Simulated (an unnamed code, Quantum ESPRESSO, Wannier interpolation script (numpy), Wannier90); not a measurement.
# free-standing square Nb monolayer, spacing 3.069 A: Hall conductivities by two programs, part 2 of 2

Aim: run one cell of free-standing square Nb monolayer, spacing 3.069 A through two programs and see how far the Hall conductivities agree.

unnamed code, and Quantum ESPRESSO with Wannier90; PBE, plane waves, spinors with spin–orbit coupling; Wannier interpolation.

So far. Step 4 (Berry-phase sums): On the meshes from coarse to fine the spin Hall component z:xy at 300 K reads 0.047, 0.043 and 0.042 (hbar/e) e²/h. The value is small, and the last step changes it by about 7.2e-4. Step 5 (Self-consistent run, Quantum ESPRESSO): The moments are lost.

## Step 9: Interpolation on dense meshes

Level of this step: Wannier interpolation of PBE plane-wave DFT on spinors with spin-orbit coupling, PseudoDojo norm-conserving fully relativistic potentials; rigid bands, intrinsic parts; majority spin along the axis (Wannier interpolation script (numpy)).

The same sums are made on Wannier90's model.

A script takes Wannier90's subspace and gauge as they are, with no iterations of its own, and reads the exact spin matrices. Pairs of states closer than 0.02 eV are damped in the spin and orbital sums (the key broadening serves the optics alone). Meshes are rounded to multiples of the Wannier mesh, and the results are averaged over the point group, which imposes its zeros and equalities. The key l_leaves_out drops the listed p shells from the orbital operator. The cell holds 14.0 Å along the normal, vacuum included. Logs give S/cm of that cell; tables and results give the sheet's conductance, and components with a current or field along the normal have no meaning. The axis is that of the majority spin, which the programs print as a positive magnetization.

Input file berry.in:

```
seed = w
model = wannier90
reduce_mesh = true
fermi_energy = -1.06810
temperature = 300
threads = 2
electrons = 5
meshes = 55 55 1  115 115 1  170 170 1
outer_window = -4.74 23.96
frozen_window = -4.74 1.93
l_leaves_out = 2  # p shells of the metals
broadening = 0.1
```

Started as:

```sh
$ python berry.py berry.in
```

Output:

```text
Wannier interpolation of Berry-phase quantities

 bands 81, functions 18, k-points 25 (5 5 1), neighbours 6
 states in the outer window: 76 to 80; frozen: 10 to 14
 subspace: Omega_I = 23.9287 A^2 [...]; least singular value of the projections 9.20e-02; [...]; share on the trial orbitals 0.9644
 total spread 38.7190 A^2
   n      centre (A)                     spread (A^2)
   1    0.0000    0.0000    7.0000     2.7652
   2    0.0000    0.0000    7.0000     2.7653
   3    0.0000    0.0000    7.0000     3.6921
   4    0.0000    0.0000    7.0000     3.6922
   5    0.0000    0.0000    7.0000     3.1467
   6    0.0000    0.0000    7.0000     3.1467
[...]
sums are averaged over 32 operations of the point group (16 with time reversal)
 Fermi level of the model for 5 electrons at 300 K: -1.0181 eV (+50 meV from the typed one)
 model ready after 1 s

 anomalous Hall conductivity at the Fermi level (S/cm)
   mesh            T = 0: yz          zx          xy    |  T: yz          zx          xy       seconds   points summed
   55   55    1          0.0         0.0         0.0  |         0.0         0.0         0.0       0.8      3025
  115  115    1          0.0         0.0         0.0  |         0.0         0.0         0.0       0.5      1950
  170  170    1          0.0         0.0         0.0  |         0.0         0.0         0.0       1.0      4275
 mesh 55 55 1: spin Hall z:xy x:yz y:zx       9.7       0.3       0.7; orbital    1145.9    -576.7     140.4; Nernst   0.000   0.000   0.000
 mesh 115 115 1: spin Hall z:xy x:yz y:zx      10.6       0.3       0.6; orbital    1146.1    -576.6     140.2; Nernst   0.000   0.000   0.000
 mesh 170 170 1: spin Hall z:xy x:yz y:zx      10.7       0.3       0.7; orbital    1145.7    -576.6     140.3; Nernst   0.000   0.000   0.000
 largest part removed by the averaging on the shifted mesh 55 55 1 (noise of model and mesh): ahc 0, shc 2, ohc 1

 at the Fermi level, T = 300 K: states below 5.000, density of states 3.132 /eV a cell
[...]
plasma energies xx yy zz (eV):    3.526    3.526    0.000
[...]
spin Hall conductivity ((hbar/e) S/cm); rows current, columns field
   x         0.0        0.0        0.0
             0.0        0.0        0.3
             0.0       -0.7        0.0
   y         0.0        0.0       -0.3
             0.0        0.0        0.0
             0.7        0.0        0.0
   z         0.0       10.7        0.0
           -10.7        0.0        0.0
             0.0        0.0        0.0
 orbital (atom-centred) Hall conductivity ((hbar/e) S/cm); rows current, columns field
   x         0.0        0.0        0.0
             0.0        0.0     -576.6
             0.0     -140.3        0.0
   y         0.0        0.0      576.6
             0.0        0.0        0.0
           140.3        0.0        0.0
   z         0.0     1145.7        0.0
         -1145.7        0.0        0.0
             0.0        0.0        0.0
[...]
done after 3 s
```

Run time: 3.4 s. Hardware: 2 threads of Arm Neoverse V2, shared host; peak memory 0.13 GiB; 5.8 s of CPU time.

Counting electrons on the dense mesh moves the Fermi energy by +50 meV from the typed one; the mesh and smearing of the self-consistent run and the miss of the model all enter. All sums of the script use the moved value.

The model follows the run's bands within 1.5 eV of the Fermi energy to 16 meV r.m.s. and 48 meV at worst, inside the 50 and 400 meV that were set as limits.

On the meshes from coarse to fine the spin Hall component z:xy at 300 K reads 0.035, 0.038 and 0.039 (hbar/e) e²/h. The value is small.

## Step 10: Side by side

Potentials: norm-conserving in the unnamed code, norm-conserving in Quantum ESPRESSO (the same PseudoDojo files). Cutoffs 890 and 952.4 eV, self-consistent meshes 7×7×1 and 7×7×1, smearing 0.05 and 0.05 eV.

| quantity | unnamed code | Quantum ESPRESSO |
| --- | --- | --- |
| spin Hall conductivity ((hbar/e) e²/h) | 0.042 | 0.039 |
| miss along the path near the Fermi energy, r.m.s. (eV) | 0.02260 | 0.0164 |

The runs together. Table of spin Hall conductivity by shift of the Fermi energy, zero at the neutral filling; values in (hbar/e) e²/h:

| shift of the Fermi energy (eV) | unnamed code | Quantum ESPRESSO |
| --- | --- | --- |
| -1.50 | 0 | -0.003 |
| -1.35 | -0.007 | -0.01 |
| -1.20 | -0.021 | -0.023 |
| -1.05 | -0.056 | -0.062 |
| -0.95 | -0.145 | -0.14 |
| -0.80 | -0.163 | -0.137 |
| -0.65 | -0.193 | -0.173 |
| -0.50 | -0.506 | -0.475 |
| -0.35 | -1.64 | -1.59 |
| -0.20 | -1.04 | -1.04 |
| -0.05 | -0.11 | -0.116 |
| 0.00 | 0.042 | 0.039 |
| 0.05 | 0.039 | 0.027 |
| 0.20 | -0.119 | -0.119 |
| 0.35 | -0.082 | -0.076 |
| 0.50 | 0.224 | 0.22 |
| 0.65 | -0.123 | -0.045 |
| 0.80 | 0.018 | 0.044 |
| 0.95 | 0.026 | 0.042 |
| 1.05 | -0.012 | -0.007 |
| 1.20 | 0.012 | -0.006 |
| 1.35 | 0.489 | 0.155 |
| 1.50 | 0.092 | 0.046 |

## Step 11: What came out

* spin Hall conductivity, the unnamed code: 0.042 (hbar/e) e²/h
* spin Hall conductivity, Quantum ESPRESSO: 0.039 (hbar/e) e²/h

What this shows: At the Fermi energy the spin Hall values are small in both programs, 0.042 and 0.039. Over the scan the two curves (z:xy) lie furthest apart at a shift of 1.40 eV (0.732 against 0.267), which is 28 % of the larger curve's peak. Both models are summed by one script on like meshes, so this tests the states and the Wannier functions, not the sum. The spin operators differ too: projected for the unnamed code, exact for Quantum ESPRESSO. The orbital Hall values in the logs, 4.12 and 4.14, rest on different operators (the key l_leaves_out is set in one alone) and can't be compared. Only the intrinsic part is computed; wherever there are carriers, scattering adds side-jump and skew parts of either sign. The typed moments were lost or fell under 0.15 μB, so the values are those of a state taken as non-magnetic. The atoms were not relaxed.

[Logs and program files are shortened in this print: banners, set-up blocks, solver, clock and traceback lines can be left out without a mark of their own.]

[Logs are printed without paths, hosts, clocks, repeated set-up lines and the standing remarks that a program may print on its own settings, such as how far it seeks lower states.]

[Hosts, paths, dates, database ids (printed as entryN), source tags and the programs' standing remarks are cut or masked in the printed files.]

[Where a cell is said to come from a database of computed structures, the database is the Materials Project.]

[Lattice constants of own cells that a recipe calls measured were typed without a cited source.]

[This study's Quantum ESPRESSO runs used version 7.5.]
